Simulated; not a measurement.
# Simulated STM of Fe monolayer on Os(0001), started ferromagnetic, part 2 of 3

What would an STM show on Fe monolayer on Os(0001), started ferromagnetic at several biases?

Plane-wave DFT, PBE, built-in PAW (the session's first sound run).

So far, work function, upper face (eV): step 2 (relaxing the slab) 4.54.

In doubt: warnings of the run leave room for a lower electronic state, so energies may not be the lowest and differences between runs may mislead.

## (3) Images and spectra

This step: plane-wave DFT, PBE, built-in PAW; Tersoff-Hamann images.

In the Tersoff-Hamann model the current follows the density of the states between the Fermi level and the bias, at the tip's place. That density is a faint tail, so the mesh is dense, empty bands are added and converged tightly, and narrow windows give the spectrum.

Contents of input.yaml:

```yaml
crystal:
  lattice:
    - [5.48, 0.0, 0.0]
    - [1.37, 2.3729096064, 0.0]
    - [0.0, 0.0, 25.5447585]
  atoms:
    - { symbol: Os, position: [0.0, 0.0, 0.3327492801] }
    - { symbol: Os, position: [0.5, 0.0, 0.3327492801] }
    - { symbol: Os, position: [0.33333333, 0.66666667, 0.4174331889] }
    - { symbol: Os, position: [0.83333333, 0.66666667, 0.4174331889] }
    - { symbol: Os, position: [-3.0e-09, 3.0e-09, 0.5023313312] }
    - { symbol: Os, position: [0.499999997, 3.0e-09, 0.5023313312] }
    - { symbol: Os, position: [0.3333333311, 0.6666666689, 0.5876913273] }
    - { symbol: Os, position: [0.8333333311, 0.6666666689, 0.5876913273] }
    - { symbol: Fe, position: [-8.4e-09, 8.4e-09, 0.6677023191], spin: 3.0 }
    - { symbol: Fe, position: [0.4999999916, 8.4e-09, 0.6677023191], spin: 3.0 }
magnetization:
  spin_polarized: true
kpoints:
  mp_grid: { grid: [12, 24, 1] }
hamiltonian:
  xc: pbe
scf:
  occupations: { method: fermi_dirac, width: 0.05 }
  convergence: { dr2_threshold: 1.0e-09 }
  n_extra_bands: 22
efield:
  axis: 3
  dipole_correction: true
  ramp_position: 0.97
  ramp_width: 0.06
output:
  band_densities:
    - { e_range: [-0.05, 0] }
    - { e_range: [-0.4, 0] }
    - { e_range: [-1.2, 0] }
    - { e_range: [0, 0.05] }
    - { e_range: [0, 0.4] }
    - { e_range: [0, 1.2] }
    - { e_range: [-2.0, -1.8] }
    - { e_range: [-1.8, -1.6] }
    - { e_range: [-1.6, -1.4] }
    - { e_range: [-1.4, -1.2] }
    - { e_range: [-1.2, -1.0] }
    - { e_range: [-1.0, -0.8] }
    - { e_range: [-0.8, -0.6] }
    - { e_range: [-0.6, -0.4] }
    - { e_range: [-0.4, -0.2] }
    - { e_range: [-0.2, 0.0] }
    - { e_range: [0.0, 0.2] }
    - { e_range: [0.2, 0.4] }
    - { e_range: [0.4, 0.6] }
    - { e_range: [0.6, 0.8] }
    - { e_range: [0.8, 1.0] }
    - { e_range: [1.0, 1.2] }
    - { e_range: [1.2, 1.4] }
    - { e_range: [1.4, 1.6] }
    - { e_range: [1.6, 1.8] }
    - { e_range: [1.8, 2.0] }
  band_residual_tolerance: 0.0001
  dos: { projected: true, e_range: [-5, 4] }
  write_potential: true
  write_density: true
  volumetric_format: npy
```

The run is started by

```sh
> dft run input.yaml --threads 4 --pin off --max-ram 6144MiB --backend cpu --events-out ev --progress --plain --runs-dir out
```

Numbers of over 12 decimals in the logs are rounded to 6 here.

What it wrote:

```text
[...]
Crystal: 10 atoms, lattice volume = 332.172 Å³
Basis set: ecut = 420 eV, 6471 PW (Γ)
Bands: 102, of which v1, the nominal top of the filled ones, is band 80 counted from 1 (79 counted from 0)
Symmetry: 4 space group operations
k-points: 85 of 288 (time reversal used)
[...]
Starting moments: Σ|m| = 6 μB on 2 of 10 sites
[...]
SCF iter   1: F=—  HF=-100033.797224 eV  |F-HF|=—  |Δ(HF+E_count)|=         —  Δρ=2.28e-2 (↑1.86e-2 ↓2.28e-2)  dr2=1.96e1  dr2_m=1.44e-1  M=5.645 μB ∫|m|=6.202 μB  β_m=1.00  ethr=3.10e-3  p=-0.000 e·Å  D=-1.15e-6 V/Å  ΔV_dip=0.00 eV  dr2_dipole=1.62e0  V_vac-E_F(+/−)=6.83/6.83 eV  ⟨swp⟩=8.0  Hψ=76594  notcnv=0  defer=208
[...]
SCF iter  16: F=-100032.367277 eV  HF=-100032.367277 eV  |F-HF|=3.93e-10  |Δ(HF+E_count)|=   1.44e-9  Δρ=1.22e-7 (↑1.22e-7 ↓1.07e-7)  dr2=3.55e-10  dr2_m=2.18e-11  M=4.906 μB ∫|m|=5.833 μB  ethr=1.00e-12  p=0.060 e·Å  D=3.29e-2 V/Å  ΔV_dip=-0.84 eV  dr2_dipole=1.07e-10  V_vac-E_F(+/−)=4.51/5.35 eV  ⟨swp⟩=15.1  Hψ=74947  notcnv=0
SCF 1 converged in 16 iterations: F = -100032.367277 eV  dr2 = 3.55e-10
[...]
solved again in the potential of the output density, not every published eigenvalue holds within its bar: in spin ↑, 1240 eigenvalues moved, the lowest at band 0; the one that moved furthest (k=0, band 15), published at -46.923 eV, moved by -0.00016 eV, against a bar of 0.00012 eV; in spin ↓, 1392 eigenvalues moved, the lowest at band 6; the one that moved furthest (k=68, band 9), published at -78.115 eV, moved by -0 [...]
[...]
NSCF: frozen V_eff on 51 k-points
efield: sawtooth ramp at fractional position 0.9700 (kept from the solve that this one continues, or follows in the run), width 0.0600; the density the first Hamiltonian is built on has a dipole p = 0.060 e·Å; the dipole correction subtracts the counter field D = 3.29e-2 V/Å, which shifts the + side's vacuum level by -0.84 eV against the − side's; the planar-averaged density in the ramp window peaks in size at 1.4e-5 e/Å³
SCF converged after 16 iterations
Magnetization: 4.9055 μB (82.4528 up, 77.5472 down)
Absolute magnetization: 5.8368 μB (∫|ρ↑−ρ↓|, with the PAW one-centre terms)
[...]
Per-site moments (μB) at R_I (Å): [(0.00152243, 1.105477), (0.00152243, 1.105477), (0.029492, 1.105477), (0.029492, 1.105477), (-0.037931, 1.107300), (-0.037931, 1.107300), (-0.094955, 1.066127), (-0.094955, 1.066127), (2.538317, 1.066127), (2.538317, 1.066127)]
Free energy (F): -100032.367277 eV
[...]
Internal energy: -100032.283739 eV  (E = F + TS)
E sigma→0 (E₀):  -100032.325508 eV
Entropy (-TS):   -0.083538 eV (-8.354 meV/atom)
Fermi energy:    7.181344 eV
Dipole field:    D = 0.032916 V/Å  (p = 0.060424 e·Å, saw-weighted, corrected)
Work function:   Φ+ = 4.5059 eV   Φ− = 5.3467 eV
[...]
--- Band table (eV; the first three rows and the last of 170) ---
  k-point 0 ↑: bands = [... 76 lower, 5.9559, 6.4668, 6.5265, 6.5265, 6.8321, 7.1368, 7.5243, 7.6185, ... 18 higher]
  k-point 1 ↑: bands = [... 76 lower, 5.9769, 6.3983, 6.4293, 6.5076, 6.8255, 7.0365, 7.2552, 7.5069, ... 18 higher]
  k-point 2 ↑: bands = [... 76 lower, 5.9563, 6.1922, 6.1967, 6.4684, 6.6779, 6.8010, 7.0876, 7.2339, ... 18 higher]
  k-point 84 ↓: bands = [... 76 lower, 7.4435, 7.4435, 7.5485, 7.5485, 8.3375, 8.3375, 8.7855, 8.7855, ... 18 higher]
--- Band densities, each state counted as filled ---
  window                                       electrons  max residual (eV)  cut levels
  e_range: [-0.05, 0]                0.156250 + 0.187500             4.3e-6           0
  e_range: [-0.4, 0]                 1.680556 + 3.062500             4.3e-6           0
  e_range: [-1.2, 0]                 5.920139 + 7.715278             4.3e-6           0
  e_range: [0, 0.05]                 0.208333 + 0.420139             5.6e-6           0
  e_range: [0, 0.4]                  1.649306 + 1.961806             2.5e-5           0
  e_range: [0, 1.2]                  4.760417 + 6.524306             4.7e-5           0
  e_range: [-2, -1.8]                1.458333 + 1.218750             2.6e-6           0
  e_range: [-1.8, -1.6]              1.093750 + 0.986111             2.7e-6           0
  e_range: [-1.6, -1.4]              1.600694 + 0.809028             2.8e-6           0
  e_range: [-1.4, -1.2]              1.378472 + 0.500000             2.8e-6           0
  e_range: [-1.2, -1]                0.937500 + 1.020833             2.8e-6           1
  e_range: [-1, -0.8]                1.069444 + 1.201389             2.8e-6           1
  e_range: [-0.8, -0.6]              1.059028 + 1.197917             2.9e-6           0
  e_range: [-0.6, -0.4]              1.173611 + 1.232639             2.9e-6           0
  e_range: [-0.4, -0.2]              0.670139 + 1.493056             2.9e-6           0
  e_range: [-0.2, 0]                 1.010417 + 1.569444             4.3e-6           0
  e_range: [0, 0.2]                  0.729167 + 0.920139             1.4e-5           0
  e_range: [0.2, 0.4]                0.920139 + 1.041667             2.5e-5           0
  e_range: [0.4, 0.6]                0.944444 + 1.309028             3.5e-5           0
  e_range: [0.6, 0.8]                0.625000 + 0.843750             4.5e-5           0
  e_range: [0.8, 1]                  0.798611 + 1.288194             4.7e-5           0
  e_range: [1, 1.2]                  0.743056 + 1.121528             3.3e-5           0
  e_range: [1.2, 1.4]                0.989583 + 1.083333             4.9e-5           0
  e_range: [1.4, 1.6]                1.256944 + 1.493056             4.9e-5           0
  e_range: [1.6, 1.8]                1.166667 + 2.006944             4.4e-5           0
  e_range: [1.8, 2]                  1.072917 + 1.684028             3.3e-5           0
```

Elapsed: 6.8 min, on 4 threads of Arm Neoverse V2, shared host; peak memory 5.2 GiB; 27 min of CPU time.

Numbers from this step:

* energy at zero smearing: -100032.3255 eV
* total moment: 4.906 μB
* work function, upper face: 4.506 eV
* work function, lower face: 5.347 eV
* dipole along the normal: 0.06042 e·Å
* decay constant at -0.05 V: 1.051 Å⁻¹
* decay constant at -0.4 V: 1.111 Å⁻¹
* decay constant at -1.2 V: 1.181 Å⁻¹
* decay constant at +0.05 V: 1.097 Å⁻¹
* decay constant at +0.4 V: 1.045 Å⁻¹
* decay constant at +1.2 V: 1.040 Å⁻¹
* step between the vacuum levels: -0.8408 eV

Tip height over the top atom over a1 and a2. Constant current at the density 4.811e-05 e/Å^3, sample bias +0.05 V.

Ten even steps from '_' (2.983 Å) to '@' (3.014 Å):
```
____::==**####++--..____::==**####++--..
____::==**%%%%**==::____::==**%%%%**==::
....::==##%%@@%%++--....::==##%%@@%%++--
::..::==##%%@@%%##==::..::==##%%@@%%##==
--::--==##@@@@@@%%++--::--==##@@@@@@%%++
==----==**%%@@@@%%**==----==**%%@@@@%%**
++====++**%%@@@@@@##++====++**%%@@@@@@##
**++==++**%%@@@@@@%%**++==++**%%@@@@@@%%
##++++++**##@@@@@@%%##++++++**##@@@@@@%%
##**++++**##%%%%%%%%##**++++**##%%%%%%%%
##**++++++**##%%%%####**++++++**##%%%%##
****++++++******##******++++++******##**
++++++++++++++++++++++++++++++++++++++++
==++++++++++++========++++++++++++======
--==++++++++====------==++++++++====----
::--==++++++==--::::::--==++++++==--::::
..::==++++++==--::....::==++++++==--::..
__..--++****++--..____..--++****++--..__
__..--++****++==::____..--++****++==::__
____::==**##**==::______::==**##**==::__
```
Columns: a1 from 0 to 0.95; rows upwards: a2 from 0 to 0.95.

Tip height over the top atom over a1 and a2. Constant current at the density 4.499e-05 e/Å^3, sample bias -0.05 V.

Ten even steps from '_' (2.995 Å) to '@' (3.008 Å):
```
@@@@##++--..::--**%%@@@@##++--..::--**%%
@@@@##++--....--++##@@@@##++--....--++##
%%@@##++--..__::==**%%@@##++--..__::==**
######++--..__..--++######++--..__..--++
******++--..____::--******++--..____::--
==****==--..____..--==****==--..____..--
--====----..______::--====----..______::
::------::..______..::------::..______..
..::--::::..______....::--::::..______..
....::::................::::............
............::::::::............::::::::
::....__....::------::....__....::------
--::..__..::----==----::..__..::----==--
==--::____::--==++++==--::____::--==++++
**==--....::--++******==--....::--++****
##**--::..::--**######**--::..::--**####
%%**==::..::--**##%%%%**==::..::--**##%%
@@##**--....--**##@@@@##**--....--**##@@
@@@@**--::..--++##@@@@@@**--::..--++##@@
@@@@##==::..::==##@@@@@@##==::..::==##@@
```
Columns: a1 from 0 to 0.95; rows upwards: a2 from 0 to 0.95.

Tip height over the top atom over a1 and a2. Constant current at the density 5.491e-05 e/Å^3, sample bias -0.05 V, tip polarisation 0.4 along the up spin.

Ten even steps from '0' (2.992 Å) to '9' (3.014 Å):
```
99752113689975211368
99752112579975211257
88752001468875200146
77752000257775200025
56652000145665200014
45542000024554200002
34432000013443200001
23332100012333210001
12221100001222110000
11111110011111111001
11111111111111111111
21101122222110112222
32100123443210012344
43100134554310013455
54210135665421013566
75311135777531113577
86421135788642113578
97531135799753113579
98631125799863112579
99742124799974212479
```
Columns: a1 from 0 to 0.95; rows upwards: a2 from 0 to 0.95.

Tip height over the top atom over a1 and a2. Constant current at the density 2.950e-04 e/Å^3, sample bias -0.4 V, tip polarisation 0.4 along the up spin.

Values in Å, 12 rows by 16 columns, each cell a mean:
```
2.993 2.994 2.998 3.003 3.005 3.004 3.000 2.995 2.993 2.994 2.998 3.003 3.005 3.004 3.000 2.995
2.994 2.994 2.998 3.003 3.007 3.007 3.004 2.998 2.994 2.994 2.998 3.003 3.007 3.007 3.004 2.998
2.996 2.995 2.998 3.003 3.008 3.009 3.007 3.002 2.996 2.995 2.998 3.003 3.008 3.009 3.007 3.002
2.999 2.996 2.998 3.003 3.008 3.011 3.009 3.005 2.999 2.996 2.998 3.003 3.008 3.011 3.009 3.005
3.001 2.998 2.998 3.001 3.006 3.010 3.010 3.006 3.001 2.998 2.998 3.001 3.006 3.010 3.010 3.006
3.002 2.998 2.997 2.999 3.004 3.008 3.009 3.006 3.002 2.998 2.997 2.999 3.004 3.008 3.009 3.006
3.001 2.998 2.997 2.997 3.001 3.004 3.005 3.005 3.001 2.998 2.997 2.997 3.001 3.004 3.005 3.005
3.000 2.998 2.997 2.997 2.998 3.000 3.002 3.002 3.000 2.998 2.997 2.997 2.998 3.000 3.002 3.002
2.998 2.997 2.997 2.997 2.997 2.998 2.998 2.998 2.998 2.997 2.997 2.997 2.997 2.998 2.998 2.998
2.995 2.996 2.997 2.997 2.997 2.997 2.996 2.995 2.995 2.996 2.997 2.997 2.997 2.997 2.996 2.995
2.993 2.995 2.997 2.999 2.999 2.997 2.995 2.993 2.993 2.995 2.997 2.999 2.999 2.997 2.995 2.993
2.992 2.994 2.998 3.001 3.002 3.000 2.997 2.993 2.992 2.994 2.998 3.001 3.002 3.000 2.997 2.993
```
Columns: a1 from 0 to 0.95; rows upwards: a2 from 0 to 0.95.

Density over a1 and a2. Constant height 4.5 Å over the top atom, sample bias -0.05 V, tip polarisation 0.4 along the up spin.

Ten even steps from '0' (2.46 × 1e-6 e/Å³) to '9' (2.47 × 1e-6 e/Å³):
```
99852113799985211379
99852002599985200259
99851000379985100037
89851000258985100025
79851000147985100014
57852000025785200002
46752000014675200001
35653000013565300001
24553100012455310001
23443100012344310001
23443210112344321011
33444322223344432222
44444443344444444334
55444455555544445555
76544457777654445777
87644468898764446889
99753458999975345899
99853358999985335899
99853247999985324799
99853125899985312589
```
Columns: a1 from 0 to 0.95; rows upwards: a2 from 0 to 0.95.

Table of local density of states 4 A over the top atom by energy, zero at the Fermi level; values in e/(Å³ eV):

```tsv
energy (eV)	mean over the cell	over the first top atom	over the second top atom	over Fe (atom 9)	over Os (atom 7)
-1.90	7.0e-6	6.7e-6	6.7e-6	6.7e-6	7.2e-6
-1.70	4.0e-6	3.7e-6	3.7e-6	3.7e-6	4.2e-6
-1.50	1.4e-5	1.4e-5	1.4e-5	1.4e-5	1.4e-5
-1.30	1.2e-5	1.2e-5	1.2e-5	1.2e-5	1.2e-5
-1.10	1.8e-5	1.8e-5	1.8e-5	1.8e-5	1.8e-5
-0.90	4.3e-5	4.3e-5	4.3e-5	4.3e-5	4.3e-5
-0.70	4.6e-5	4.5e-5	4.5e-5	4.5e-5	4.6e-5
-0.50	5.2e-5	5.1e-5	5.1e-5	5.1e-5	5.3e-5
-0.30	2.1e-5	2.1e-5	2.1e-5	2.1e-5	2.1e-5
-0.10	1.2e-4	1.2e-4	1.2e-4	1.2e-4	1.3e-4
-0.03	1.2e-4	1.2e-4	1.2e-4	1.2e-4	1.2e-4
0.03	1.1e-4	1.1e-4	1.1e-4	1.1e-4	1.1e-4
0.10	8.1e-5	8.0e-5	8.0e-5	8.0e-5	8.2e-5
0.30	3.0e-4	3.0e-4	3.0e-4	3.0e-4	3.0e-4
0.50	6.1e-5	6.1e-5	6.1e-5	6.1e-5	6.1e-5
0.70	9.7e-5	9.8e-5	9.8e-5	9.8e-5	9.6e-5
0.90	1.3e-4	1.3e-4	1.3e-4	1.3e-4	1.3e-4
1.10	9.2e-5	9.5e-5	9.5e-5	9.5e-5	9.1e-5
1.30	1.2e-4	1.3e-4	1.3e-4	1.3e-4	1.2e-4
1.50	1.3e-4	1.4e-4	1.4e-4	1.4e-4	1.3e-4
1.70	1.5e-4	1.5e-4	1.5e-4	1.5e-4	1.4e-4
1.90	1.1e-4	1.2e-4	1.2e-4	1.2e-4	1.1e-4
```

Table of spin polarisation of the vacuum states at 4 A by energy, zero at the Fermi level:

```tsv
energy (eV)	mean over the cell	over the first top atom	over the second top atom	over Fe (atom 9)	over Os (atom 7)
-1.90	0.794	0.790	0.790	0.790	0.801
-1.70	0.812	0.807	0.807	0.807	0.821
-1.50	0.771	0.774	0.774	0.774	0.770
-1.30	0.691	0.702	0.702	0.702	0.687
-1.10	0.320	0.350	0.350	0.350	0.309
-0.90	0.0540	0.104	0.104	0.104	0.0344
-0.70	0.168	0.230	0.230	0.230	0.150
-0.50	-0.280	-0.250	-0.250	-0.250	-0.296
-0.30	0.272	0.327	0.327	0.327	0.257
-0.10	0.554	0.600	0.600	0.600	0.511
-0.03	0.569	0.579	0.579	0.579	0.562
0.03	0.431	0.464	0.464	0.464	0.405
0.10	0.619	0.656	0.656	0.656	0.594
0.30	-0.704	-0.700	-0.700	-0.700	-0.707
0.50	0.0383	0.0550	0.0550	0.0550	0.0279
0.70	-0.242	-0.243	-0.243	-0.243	-0.243
0.90	-0.191	-0.196	-0.196	-0.196	-0.187
1.10	0.0494	0.0384	0.0384	0.0384	0.0569
1.30	0.0781	0.0637	0.0637	0.0637	0.0865
1.50	-0.00561	-0.0315	-0.0315	-0.0315	0.00984
1.70	0.225	0.201	0.201	0.201	0.236
1.90	-0.444	-0.453	-0.453	-0.453	-0.439
```

States from -0.4 to 0 eV. Table of planar mean of the window's density by height over the top atom:

```tsv
height over the top atom (Å)	planar mean of the window's density (e/Å³)
1.50	0.00709
1.75	0.00414
2.00	0.00238
2.25	0.00137
2.50	7.9e-4
2.75	4.5e-4
3.00	2.6e-4
3.25	1.5e-4
3.50	8.7e-5
3.75	5.0e-5
4.00	2.9e-5
4.25	1.7e-5
4.50	9.5e-6
4.75	5.4e-6
5.00	3.1e-6
5.25	1.7e-6
5.50	9.9e-7
5.75	5.6e-7
6.00	3.2e-7
6.25	1.8e-7
6.50	1.0e-7
6.75	5.9e-8
```

Projected DOS per atom over height of the atomic layer and energy from the Fermi level. Layers: Os2 Os2 Os2 Os2 Fe2 from below.

Ten even steps from '0' (0.16 states/eV) to '9' (2.63 states/eV), each cell a mean:
```
00000
00000
00000
11220
25543
45547
33334
32123
42223
31126
41238
31137
41224
32325
63449
95449
54545
34443
32342
23342
33220
23340
```
Columns: height of the atomic layer (Å) from 8.5 to 17.1; rows upwards: energy from the Fermi level (eV) from -4.97 to 3.92.

Site moment by atom:

```tsv
atom	site moment (μB)
Os1	0.00
Os2	0.00
Os3	0.03
Os4	0.03
Os5	-0.04
Os6	-0.04
Os7	-0.09
Os8	-0.09
Fe9	2.54
Fe10	2.54
```

Spin density in the ca plane at fractional y = 0.000, with atoms of Os and Fe within 0.2 Å of it.

Values in e/Å³, 8 rows by 16 columns, each cell a mean:
```
0.0 0.0 0.0 0.0 0.0 0.0 0.0 0.0 0.5 1.3 0.0 0.0 0.0 0.0 0.0 0.0
0.0 0.0 0.0 0.0 0.0 0.0 0.0 0.0 0.0 0.0 0.0 0.0 0.0 0.0 0.0 0.0
0.0 0.0 0.0 0.0 0.0 0.0 0.0 0.0 0.0 0.1 0.0 0.0 0.0 0.0 0.0 0.0
0.0 0.0 0.0 0.0 0.0 0.0 0.0 0.0 0.8 2.2 0.1 0.0 0.0 0.0 0.0 0.0
0.0 0.0 0.0 0.0 0.0 0.0 0.0 0.0 0.5 1.3 0.0 0.0 0.0 0.0 0.0 0.0
0.0 0.0 0.0 0.0 0.0 0.0 0.0 0.0 0.0 0.0 0.0 0.0 0.0 0.0 0.0 0.0
0.0 0.0 0.0 0.0 0.0 0.0 0.0 0.0 0.0 0.1 0.0 0.0 0.0 0.0 0.0 0.0
0.0 0.0 0.0 0.0 0.0 0.0 0.0 0.0 0.8 2.2 0.1 0.0 0.0 0.0 0.0 0.0
```
Columns run along c (16.0 Å, from fractional 0.31 to 0.94 of the cell), rows up along a (5.5 Å). Atoms in or near the plane, at fractional coordinates: Os at (0.33, 0.00), Os at (0.33, 0.50), Os at (0.50, 0.00), Os at (0.50, 0.50), Fe at (0.67, 0.00), Fe at (0.67, 0.50).

Band density in the ca plane at fractional y = 0.000, with atoms of Os and Fe within 0.2 Å of it.

Ten steps, logarithmic in the rise over the least value, from '0' (0.000 Å⁻³) to '9' (0.078 Å⁻³), each cell a mean:
```
54553011101333331100012489632100000000000000
44432122211233321111111256422100000000000000
22211233321112111122222223321100000000000000
11111233331111101222222122221100000000000000
22211233321112111122221223321100000000000000
44432122211233321111111356422100000000000000
54553011101333331100012489632100000000000000
54663001001333332100012589742100000000000000
44442111111233321110112367532100000000000000
33321122221123211111121234321100000000000000
11111233331111101222222122221100000000000000
11111233331111101222222122221100000000000000
33321122221123211111121244321100000000000000
44442111111233321110112378532100000000000000
54663001001333332100012599742100000000000000
```
Columns run along c (16.0 Å, from fractional 0.31 to 0.94 of the cell), rows up along a (5.5 Å). Atoms in or near the plane, at fractional coordinates: Os at (0.33, 0.00), Os at (0.33, 0.50), Os at (0.50, 0.00), Os at (0.50, 0.50), Fe at (0.67, 0.00), Fe at (0.67, 0.50).

(Continued in part 3 of 3.)

[Logs are printed without paths, hosts, clocks, repeated set-up lines and the standing remarks that a program may print on its own settings, such as how far it seeks lower states.]

[Hosts, paths, dates, database ids (printed as entryN), source tags and the programs' standing remarks are cut or masked in the printed files.]
